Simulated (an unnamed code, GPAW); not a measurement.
# A 13-layer slab of Hf(0001): converging a work function, part 2 of 3

How do cutoff, mesh, smearing and the dipole layer change the work function of a 13-layer slab of Hf(0001)?

GPAW 26.7.0 and the unnamed code; unnamed-code plane waves; slab in vacuum with a dipole correction, relaxation; PAW set soft_1 (the session's first sound run).

So far, upper work function (eV): step 2 (relaxation) 4.33.

### Step 3. Plane waves, PBE

The work function is the vacuum plateau of the electrostatic potential less the Fermi level; a dipole layer lets the two faces have plateaus of their own.

This step: GPAW, PAW setups; slab in vacuum (GPAW 26.7.0).

The input, run.py:

```python
import json
import numpy as np
from ase import Atoms
from gpaw import GPAW, PW

slab = Atoms(
    ['Hf', 'Hf', 'Hf', 'Hf', 'Hf', 'Hf', 'Hf', 'Hf', 'Hf', 'Hf', 'Hf', 'Hf', 'Hf'],
    positions=[
        [0.00000, 0.00000, 9.00000],
        [3.20000, 1.84752, 11.53120],
        [0.00000, 0.00000, 14.06240],
        [3.20000, 1.84752, 16.59360],
        [0.00000, 0.00000, 19.12480],
        [3.20000, 1.84752, 21.65600],
        [0.00000, -0.00000, 24.19552],
        [3.20000, 1.84752, 26.73414],
        [0.00000, -0.00000, 29.27060],
        [3.20000, 1.84752, 31.81791],
        [0.00000, 0.00000, 34.33218],
        [3.20000, 1.84752, 36.94572],
        [-0.00000, 0.00000, 39.32478]],
    cell=[[3.2, 0.0, 0.0], [1.6, 2.77128, 0.0], [0.0, 0.0, 48.3744]],
    pbc=[True, True, False])

slab.calc = GPAW(mode=PW(400), xc='PBE', kpts={'size': (11, 11, 1), 'gamma': True},
                 occupations={'name': 'fermi-dirac', 'width': 0.1}, nbands='160%',
                 convergence={'density': 1e-05}, maxiter=200,
                 poissonsolver={'dipolelayer': 'xy'},
                 symmetry={'tolerance': 1e-3}, txt='slab.txt')
result = {}
energy = slab.get_potential_energy()
fermi = slab.calc.get_fermi_level()
v = slab.calc.get_electrostatic_potential().mean((0, 1)) - fermi
n = slab.calc.get_pseudo_density().mean((0, 1))
L = slab.cell[2, 2]
z = np.arange(len(v)) * L / len(v)
low, high = slab.positions[:, 2].min(), slab.positions[:, 2].max()
below, above = np.interp([low - 6.8, high + 6.8], z, v)
slopes = [np.interp(x, z, np.gradient(v, z)) for x in (low - 6.8, high + 6.8)]
eps = np.array([[slab.calc.get_eigenvalues(k, s) for k in range(len(slab.calc.get_ibz_k_points()))]
                for s in range(slab.calc.get_number_of_spins())]) - fermi
top, bottom = eps[eps < 0].max(), eps[eps > 0].min()
dipole = slab.get_dipole_moment()[2]
print(f'energy {energy:.4f} eV, Fermi level {fermi:.4f} eV, dipole {dipole:.5f} e A')
print(f'potential 6.8 A off the faces, from the Fermi level: lower {below:.4f} eV, upper {above:.4f} eV')
print(f'slope of the potential there: lower {slopes[0]:.5f}, upper {slopes[1]:.5f} eV/A')
print(f'nearest levels on the mesh: {top:.4f} and {bottom:.4f} eV')
print('magnetic moment', round(slab.get_magnetic_moment(), 3))
result.update(energy=energy, fermi=fermi, dipole=dipole, below=below, above=above, slopes=slopes, edges=[top, bottom],
              z=z.tolist(), v=v.tolist(), n=n.tolist(), positions=slab.positions.tolist(),
              forces=slab.get_forces(apply_constraint=False).tolist(), moments=slab.get_magnetic_moments().tolist())
json.dump(result, open('result.json', 'w'))
```

The run is started by

```bash
> OMP_NUM_THREADS=1 OPENBLAS_NUM_THREADS=1 python run.py
```

What it wrote:

```text
energy -95.6864 eV, Fermi level 5.4129 eV, dipole -0.00124 e A
potential 6.8 A off the faces, from the Fermi level: lower 4.3635 eV, upper 4.3359 eV
slope of the potential there: lower 0.00013, upper -0.00011 eV/A
nearest levels on the mesh: -0.0086 and 0.0029 eV
magnetic moment 0.0
```

This step gave:

* dipole along the normal: -0.001245 e·Å
* levels nearest the Fermi level on the mesh: -0.008591, 0.002873 eV from the Fermi level
* upper work function: 4.336 eV
* lower work function: 4.363 eV

The electrostatic potential energy of an electron (without an applied field's), less the Fermi level, planar mean oscillates, so the rows of the table below give means over windows of 2.59 Å about each position, cut where the curve ends. Its maxima inside the range that stand out by 2 % of the span (Å: eV): 10.4: -0.577, 12.7: -0.712, 15.3: -0.702, 17.9: -0.749, 20.3: -0.818, 22.9: -0.649, 25.5: -0.638, 28.0: -0.667, 30.6: -0.581, 33.0: -0.807, 35.6: -0.216, 38.1: -1.42. Its minima: 9.1: -22.5, 11.4: -22.2, 14.0: -22.6, 16.6: -22.6, 19.2: -22.1, 21.6: -22.4, 24.2: -22.7, 26.8: -22.6, 29.3: -22.7, 31.9: -22.6, 34.3: -22.6, 36.9: -22.6, 39.4: -22.4.

Electrostatic potential energy of an electron (without an applied field's), less the Fermi level, planar mean against z; means over each step:

z (Å), electrostatic potential energy of an electron (without an applied field's), less the Fermi level, planar mean (eV) and a bar from the least value:
```
     1.29        4.4 ##############################
     3.88        4.4 ##############################
     6.47        3.6 #############################
     9.06       -9.7 ##
    11.65       -9.6 ##
    14.24       -9.7 ##
    16.84       -9.7 #
    19.42       -9.7 #
    22.02       -9.7 #
    24.60       -9.8 #
    27.20       -9.8 #
    29.78       -9.8 #
    32.38       -9.9 #
    34.97       -9.5 ##
    37.55      -10.5 
    40.14       -7.5 ######
    42.73        4.2 ##############################
    45.33        4.3 ##############################
    47.91        4.3 ##############################
```

The pseudo valence density, planar mean oscillates, so the rows of the table below give means over windows of 2.59 Å about each position, cut where the curve ends. Its maxima inside the range that stand out by 2 % of the span (Å: e/Å³): 9.1: 1.16, 11.4: 1.14, 14.0: 1.18, 16.6: 1.17, 19.2: 1.14, 21.6: 1.16, 24.2: 1.18, 26.8: 1.17, 29.4: 1.14, 31.7: 1.16, 34.3: 1.18, 36.9: 1.18, 39.3: 1.18. Its minima: 10.4: 0.196, 12.7: 0.190, 15.3: 0.188, 17.9: 0.191, 20.3: 0.192, 22.9: 0.188, 25.5: 0.188, 28.1: 0.190, 30.4: 0.189, 33.0: 0.192, 35.6: 0.174, 38.2: 0.227.

Pseudo valence density, planar mean against z; means over each step:

z (Å), pseudo valence density, planar mean (e/Å³) and a bar:
```
     3.88       0.00 
     6.47       0.02 #
     9.06       0.51 ###########################
    11.65       0.53 ############################
    14.24       0.53 ############################
    16.84       0.53 ############################
    19.42       0.53 ############################
    22.02       0.53 ############################
    24.60       0.53 ############################
    27.20       0.53 ############################
    29.78       0.53 ############################
    32.38       0.53 ############################
    34.97       0.52 ############################
    37.55       0.56 ##############################
    40.14       0.43 #######################
    42.73       0.00 
    45.33       0.00
```

Force by atom:

| atom | x (eV/Å) | y (eV/Å) | z (eV/Å) | size |
| --- | --- | --- | --- | --- |
| Hf1 | 0.000 | 0.000 | 0.543 | 0.543 |
| Hf2 | 0.000 | 0.000 | -0.707 | 0.707 |
| Hf3 | 0.000 | 0.000 | 0.127 | 0.127 |
| Hf4 | 0.000 | 0.000 | -0.010 | 0.010 |
| Hf5 | 0.000 | 0.000 | 0.003 | 0.003 |
| Hf6 | 0.000 | 0.000 | 0.029 | 0.029 |
| Hf7 | 0.000 | 0.000 | 0.000 | 0.000 |
| Hf8 | 0.000 | 0.000 | 0.000 | 0.000 |
| Hf9 | 0.000 | 0.000 | -0.001 | 0.001 |
| Hf10 | 0.000 | 0.000 | 0.002 | 0.002 |
| Hf11 | 0.000 | 0.000 | 0.004 | 0.004 |
| Hf12 | 0.000 | 0.000 | -0.016 | 0.016 |
| Hf13 | 0.000 | 0.000 | 0.024 | 0.024 |

The potential is flat to 1.3e-4 eV/Å where it is read, so the vacuum is wide enough. The geometry is the other program's minimum; here the largest force on a free atom is 0.024 eV/Å.

### Step 4. Cutoff 200

The cutoff limits how sharply the smooth valence waves can vary, which tells mostly near the atoms.

run.py: that of step 3 with these lines changed.

```diff
@@ -24,3 +24,3 @@
 
-slab.calc = GPAW(mode=PW(400), xc='PBE', kpts={'size': (11, 11, 1), 'gamma': True},
+slab.calc = GPAW(mode=PW(200), xc='PBE', kpts={'size': (11, 11, 1), 'gamma': True},
                  occupations={'name': 'fermi-dirac', 'width': 0.1}, nbands='160%',
```

What it wrote:

```text
energy -89.0779 eV, Fermi level 5.4350 eV, dipole -0.00113 e A
potential 6.8 A off the faces, from the Fermi level: lower 4.3691 eV, upper 4.3406 eV
slope of the potential there: lower -0.00056, upper 0.00083 eV/A
nearest levels on the mesh: -0.0094 and 0.0013 eV
magnetic moment 0.0
```

The run finished. A setting was moved off its sound value on purpose, so it serves as a test and not as the result.

The fault put into the input: a cutoff under that of the base run: the energy of the cell lies 6.6 eV from the base value (ecut = 200).

Side by side:

| quantity | this run | sound run | difference |
| --- | --- | --- | --- |
| upper work function (eV) | 4.3406 | 4.3359 | 0.00475 |
| lower work function (eV) | 4.3691 | 4.3635 | 0.00562 |

### Step 5. Cutoff 300

The cutoff limits how sharply the smooth valence waves can vary, which tells mostly near the atoms.

run.py: that of step 4 with these lines changed.

```diff
@@ -24,3 +24,3 @@
 
-slab.calc = GPAW(mode=PW(200), xc='PBE', kpts={'size': (11, 11, 1), 'gamma': True},
+slab.calc = GPAW(mode=PW(300), xc='PBE', kpts={'size': (11, 11, 1), 'gamma': True},
                  occupations={'name': 'fermi-dirac', 'width': 0.1}, nbands='160%',
```

What it wrote:

```text
energy -94.9380 eV, Fermi level 5.4167 eV, dipole -0.00125 e A
potential 6.8 A off the faces, from the Fermi level: lower 4.3663 eV, upper 4.3393 eV
slope of the potential there: lower -0.00007, upper 0.00008 eV/A
nearest levels on the mesh: -0.0087 and 0.0031 eV
magnetic moment 0.0
```

The run finished. A setting was moved off its sound value on purpose, so it serves as a test and not as the result.

The fault put into the input: a cutoff under that of the base run: the energy of the cell lies 0.75 eV from the base value (ecut = 300).

The two runs compared:

| quantity | this run | sound run | difference |
| --- | --- | --- | --- |
| upper work function (eV) | 4.3393 | 4.3359 | 0.00338 |
| lower work function (eV) | 4.3663 | 4.3635 | 0.00284 |

### Step 6. Cutoff 700: ecut = 700

The cutoff limits how sharply the smooth valence waves can vary, which tells mostly near the atoms.

run.py: that of step 5 with these lines changed.

```diff
@@ -24,3 +24,3 @@
 
-slab.calc = GPAW(mode=PW(300), xc='PBE', kpts={'size': (11, 11, 1), 'gamma': True},
+slab.calc = GPAW(mode=PW(700), xc='PBE', kpts={'size': (11, 11, 1), 'gamma': True},
                  occupations={'name': 'fermi-dirac', 'width': 0.1}, nbands='160%',
```

What it wrote:

```text
energy -95.7239 eV, Fermi level 5.4126 eV, dipole -0.00122 e A
potential 6.8 A off the faces, from the Fermi level: lower 4.3641 eV, upper 4.3360 eV
slope of the potential there: lower 0.00006, upper -0.00006 eV/A
nearest levels on the mesh: -0.0086 and 0.0029 eV
magnetic moment 0.0
```

This step gave:

```yaml
dipole_along_the_normal: -0.001223 e·Å
levels_nearest_the_fermi_level_on_the_mesh: -0.008581, 0.002880 eV from the Fermi level
lower_work_function: 4.364 eV
```

The electrostatic potential energy of an electron (without an applied field's), less the Fermi level, planar mean oscillates, so the rows of the table below give means over windows of 2.58 Å about each position, cut where the curve ends. Its maxima inside the range that stand out by 2 % of the span (Å: eV): 10.3: -0.456, 12.7: -0.718, 15.3: -0.703, 17.9: -0.703, 20.3: -0.769, 22.9: -0.643, 25.4: -0.711, 28.0: -0.656, 30.6: -0.580, 33.1: -0.853, 35.7: -0.315, 38.1: -1.42. Its minima: 9.0: -22.8, 11.6: -22.3, 14.0: -22.5, 16.6: -22.7, 19.2: -22.4, 21.6: -22.5, 24.3: -22.4, 26.7: -22.5, 29.3: -22.7, 31.8: -22.6, 34.3: -22.3, 37.0: -22.4, 39.3: -22.5.

Table of electrostatic potential energy of an electron (without an applied field's), less the Fermi level, planar mean by z; means over each step:

z (Å), electrostatic potential energy of an electron (without an applied field's), less the Fermi level, planar mean (eV) and a bar from the least value:
```
     1.29        4.4 ##############################
     3.87        4.4 ##############################
     6.45        3.7 #############################
     9.03       -9.7 #
    11.61       -9.7 #
    14.19       -9.7 #
    16.77       -9.8 #
    19.35       -9.8 #
    21.93       -9.8 #
    24.51       -9.7 #
    27.09       -9.8 #
    29.67       -9.8 #
    32.25       -9.9 #
    34.83       -9.6 #
    37.41      -10.2 
    39.99       -8.3 ####
    42.57        4.2 ##############################
    45.15        4.3 ##############################
    47.73        4.3 ##############################
```

The pseudo valence density, planar mean oscillates, so the rows of the table below give means over windows of 2.58 Å about each position, cut where the curve ends. Its maxima inside the range that stand out by 2 % of the span (Å: e/Å³): 9.0: 1.18, 11.6: 1.15, 14.0: 1.18, 16.6: 1.18, 19.2: 1.16, 21.6: 1.17, 24.2: 1.18, 26.8: 1.17, 29.3: 1.15, 31.8: 1.17, 34.3: 1.18, 36.9: 1.18, 39.3: 1.18. Its minima: 10.3: 0.193, 12.7: 0.190, 15.3: 0.188, 17.9: 0.190, 20.3: 0.191, 22.9: 0.188, 25.5: 0.188, 28.1: 0.189, 30.5: 0.188, 33.1: 0.192, 35.6: 0.174, 38.1: 0.226.

The pseudo valence density, planar mean by z; means over each step:

| z (Å) | pseudo valence density, planar mean (e/Å³) |
| --- | --- |
| 3.87 | 6.4e-5 |
| 6.45 | 0.0161 |
| 9.03 | 0.512 |
| 11.61 | 0.528 |
| 14.19 | 0.528 |
| 16.77 | 0.528 |
| 19.35 | 0.528 |
| 21.93 | 0.528 |
| 24.51 | 0.528 |
| 27.09 | 0.529 |
| 29.67 | 0.528 |
| 32.25 | 0.531 |
| 34.83 | 0.522 |
| 37.41 | 0.549 |
| 39.99 | 0.457 |
| 42.57 | 0.00405 |
| 45.15 | 1.3e-5 |

Force by atom:

| atom | x (eV/Å) | y (eV/Å) | z (eV/Å) | size |
| --- | --- | --- | --- | --- |
| Hf1 | 0.000 | 0.000 | 0.543 | 0.543 |
| Hf2 | 0.000 | 0.000 | -0.708 | 0.708 |
| Hf3 | 0.000 | 0.000 | 0.127 | 0.127 |
| Hf4 | 0.000 | 0.000 | -0.010 | 0.010 |
| Hf5 | 0.000 | 0.000 | 0.003 | 0.003 |
| Hf6 | 0.000 | 0.000 | 0.029 | 0.029 |
| Hf7 | 0.000 | 0.000 | 0.000 | 0.000 |
| Hf8 | 0.000 | 0.000 | 0.000 | 0.000 |
| Hf9 | 0.000 | 0.000 | -0.001 | 0.001 |
| Hf10 | 0.000 | 0.000 | 0.001 | 0.001 |
| Hf11 | 0.000 | 0.000 | 0.004 | 0.004 |
| Hf12 | 0.000 | 0.000 | -0.016 | 0.016 |
| Hf13 | 0.000 | 0.000 | 0.024 | 0.024 |

The upper face's work function is 4.336 eV, against 4.336 eV in the first plane-wave PBE run at this geometry.

### Step 7. K mesh 4×4

The mesh in the plane samples the bands: a metal's Fermi level needs it dense, and band edges must lie on it.

run.py: that of step 6 with these lines changed.

```diff
@@ -24,3 +24,3 @@
 
-slab.calc = GPAW(mode=PW(700), xc='PBE', kpts={'size': (11, 11, 1), 'gamma': True},
+slab.calc = GPAW(mode=PW(400), xc='PBE', kpts={'size': (4, 4, 1), 'gamma': True},
                  occupations={'name': 'fermi-dirac', 'width': 0.1}, nbands='160%',
```

What it wrote:

```text
energy -95.7156 eV, Fermi level 5.3563 eV, dipole -0.00324 e A
potential 6.8 A off the faces, from the Fermi level: lower 4.3224 eV, upper 4.3357 eV
slope of the potential there: lower -0.00003, upper -0.00006 eV/A
nearest levels on the mesh: -0.0110 and 0.0178 eV
magnetic moment 0.0
```

The run finished with changed settings (kpts = [4, 4]); it serves as a test.

The two runs compared:

| quantity | this run | sound run | difference |
| --- | --- | --- | --- |
| dipole along the normal (e·Å) | -0.0032445 | -0.0012446 | -0.00200 |
| upper work function (eV) | 4.3357 | 4.3359 | -1.7e-4 |
| lower work function (eV) | 4.3224 | 4.3635 | -0.0411 |

The two runs differ clearly in the lower work function: 4.32 eV against 4.36 eV.

### Step 8. K mesh 7×7

The mesh in the plane samples the bands: a metal's Fermi level needs it dense, and band edges must lie on it.

run.py: that of step 7 with these lines changed.

```diff
@@ -24,3 +24,3 @@
 
-slab.calc = GPAW(mode=PW(400), xc='PBE', kpts={'size': (4, 4, 1), 'gamma': True},
+slab.calc = GPAW(mode=PW(400), xc='PBE', kpts={'size': (7, 7, 1), 'gamma': True},
                  occupations={'name': 'fermi-dirac', 'width': 0.1}, nbands='160%',
```

What it wrote:

```text
energy -95.6722 eV, Fermi level 5.4115 eV, dipole -0.00225 e A
potential 6.8 A off the faces, from the Fermi level: lower 4.3686 eV, upper 4.3614 eV
slope of the potential there: lower 0.00004, upper -0.00003 eV/A
nearest levels on the mesh: -0.0045 and 0.0163 eV
magnetic moment 0.0
```

The run finished with changed settings (kpts = [7, 7]); it serves as a test.

The two runs compared:

| quantity | this run | sound run | difference |
| --- | --- | --- | --- |
| upper work function (eV) | 4.3614 | 4.3359 | 0.0255 |
| lower work function (eV) | 4.3686 | 4.3635 | 0.00506 |

### Step 9. K mesh 16×16: kpts = [16, 16]

The mesh in the plane samples the bands: a metal's Fermi level needs it dense, and band edges must lie on it.

run.py: that of step 8 with these lines changed.

```diff
@@ -24,3 +24,3 @@
 
-slab.calc = GPAW(mode=PW(400), xc='PBE', kpts={'size': (7, 7, 1), 'gamma': True},
+slab.calc = GPAW(mode=PW(400), xc='PBE', kpts={'size': (16, 16, 1), 'gamma': True},
                  occupations={'name': 'fermi-dirac', 'width': 0.1}, nbands='160%',
```

What it wrote:

```text
energy -95.6799 eV, Fermi level 5.4124 eV, dipole -0.00126 e A
potential 6.8 A off the faces, from the Fermi level: lower 4.3642 eV, upper 4.3369 eV
slope of the potential there: lower 0.00005, upper -0.00005 eV/A
nearest levels on the mesh: -0.0013 and 0.0084 eV
magnetic moment 0.0
```

Numbers from this step:

```
dipole along the normal                    : -0.001258 e·Å
levels nearest the Fermi level on the mesh : -0.001262, 0.008407 eV from the Fermi level
upper work function                        : 4.337 eV
```

The upper face's work function is 4.337 eV, against 4.336 eV in the first plane-wave PBE run at this geometry.

(Part 2 of 3 ends here.)

[Logs are printed without paths, hosts, clocks, repeated set-up lines and the standing remarks that a program may print on its own settings, such as how far it seeks lower states.]

[Hosts, paths, dates, database ids (printed as entryN), source tags and the programs' standing remarks are cut or masked in the printed files.]
